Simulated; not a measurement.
The system is Rh/1 ML Cr on Rh(001), 2 substrate layers.

The cell holds 8 atoms: 6 Rh and 2 Cr. Cell: a = 5.368 Å, b = 3.796 Å, c = 19.516 Å, α = 90.0°, β = 90.0°, γ = 45.0°. pseudomorphic film on a typed substrate lattice, hard-sphere layer spacings, unrelaxed, 14 A of vacuum. Vacuum lies along c.

```xyz
8
Lattice="5.3679 0.0000 0.0000 2.6840 2.6840 0.0000 0.0000 0.0000 19.5161" Properties=species:S:1:pos:R:3
Rh    0.0000    0.0000    7.0000
Rh    2.6840    0.0000    7.0000
Rh    1.3420    1.3420    8.8978
Rh    4.0259    1.3420    8.8978
Cr    0.0000    0.0000   10.7070
Cr    2.6840    0.0000   10.7070
Rh    1.3420    1.3420   12.5161
Rh    4.0259    1.3420   12.5161
```

Method: LDA; plane-wave spin-polarised DFT, collinear, PAW, exchange couplings from one run's states; PAW set soft_1. Run with cutoff 420 eV, 8×16×1 k-mesh, Fermi-Dirac occupations, smearing width 0.1 eV, search for lower states off, 12×24×1 mesh for the sums, bands up to c97, PAW set soft 1, starting moments 0 0 0 0 1.1 -1.1 0 0 μB. Functional: LDA. Couplings at constrained moments. The program's own search for lower states was off in the run that this rests on.

Adiabatic magnons with no anisotropy gap and no damping.

**Question.** Predict the magnon branches.

Without anisotropy a common turn of all spins costs nothing, so the lowest branch starts at zero at Γ. It rises linearly in q, as in an antiferromagnet. The highest branch reaches 201 meV on this path, at X. No branch goes negative on this path.

The magnon branches at the labelled points (meV):

| point | branch 1 | branch 2 |
| --- | --- | --- |
| Γ | 0.0 | 0.0 |
| 0.55 of the way | 139.4 | 139.4 |
| X | 201.0 | 201.0 |
| 0.45 of the way | 156.3 | 156.3 |
| M | 101.0 | 101.0 |
| 0.45 of the way | 125.5 | 125.5 |
| Γ | 0.0 | 0.0 |

The magnon branches as a text plot (rows in meV):

```
  196.8 |              *****
  188.4 |             *     *
  180.1 |           **       **
  171.7 |                      *
  163.3 |          *
  154.9 |                       **
  146.6 |
  138.2 |        **               *
  129.8 |                          **            **
  121.4 |       *                    *         **  **
  113.1 |                                    **      ***
  104.7 |                             *******
   96.3 |     **                                        **
   87.9 |
   79.6 |                                                 **
   71.2 |    *
   62.8 |                                                   **
   54.4 |
   46.1 |  **
   37.7 |                                                     **
   29.3 |
   20.9 | *
   12.6 |
    4.2 |*                                                      *
         Γ               X               M                      Γ
```

[Logs and program files are shortened in this print: banners, set-up blocks, solver, clock and traceback lines can be left out without a mark of their own.]

Cost of the run (SCF, exchange couplings and bands, from a saved state, LDA, spin-polarised, CrRh3, 8 atoms, k-mesh 8×16×1, cutoff 420 eV): 27 min of wall time on 4 threads of Arm Neoverse V1, shared host. The earlier runs whose files it reads are not counted.

[Logs are printed without paths, hosts, clocks, repeated set-up lines and the standing remarks that a program may print on its own settings, such as how far it seeks lower states.]

[Hosts, paths, dates, database ids (printed as entryN), source tags and the programs' standing remarks are cut or masked in the printed files.]

[Where a cell is said to come from a database of computed structures, the database is the Materials Project.]
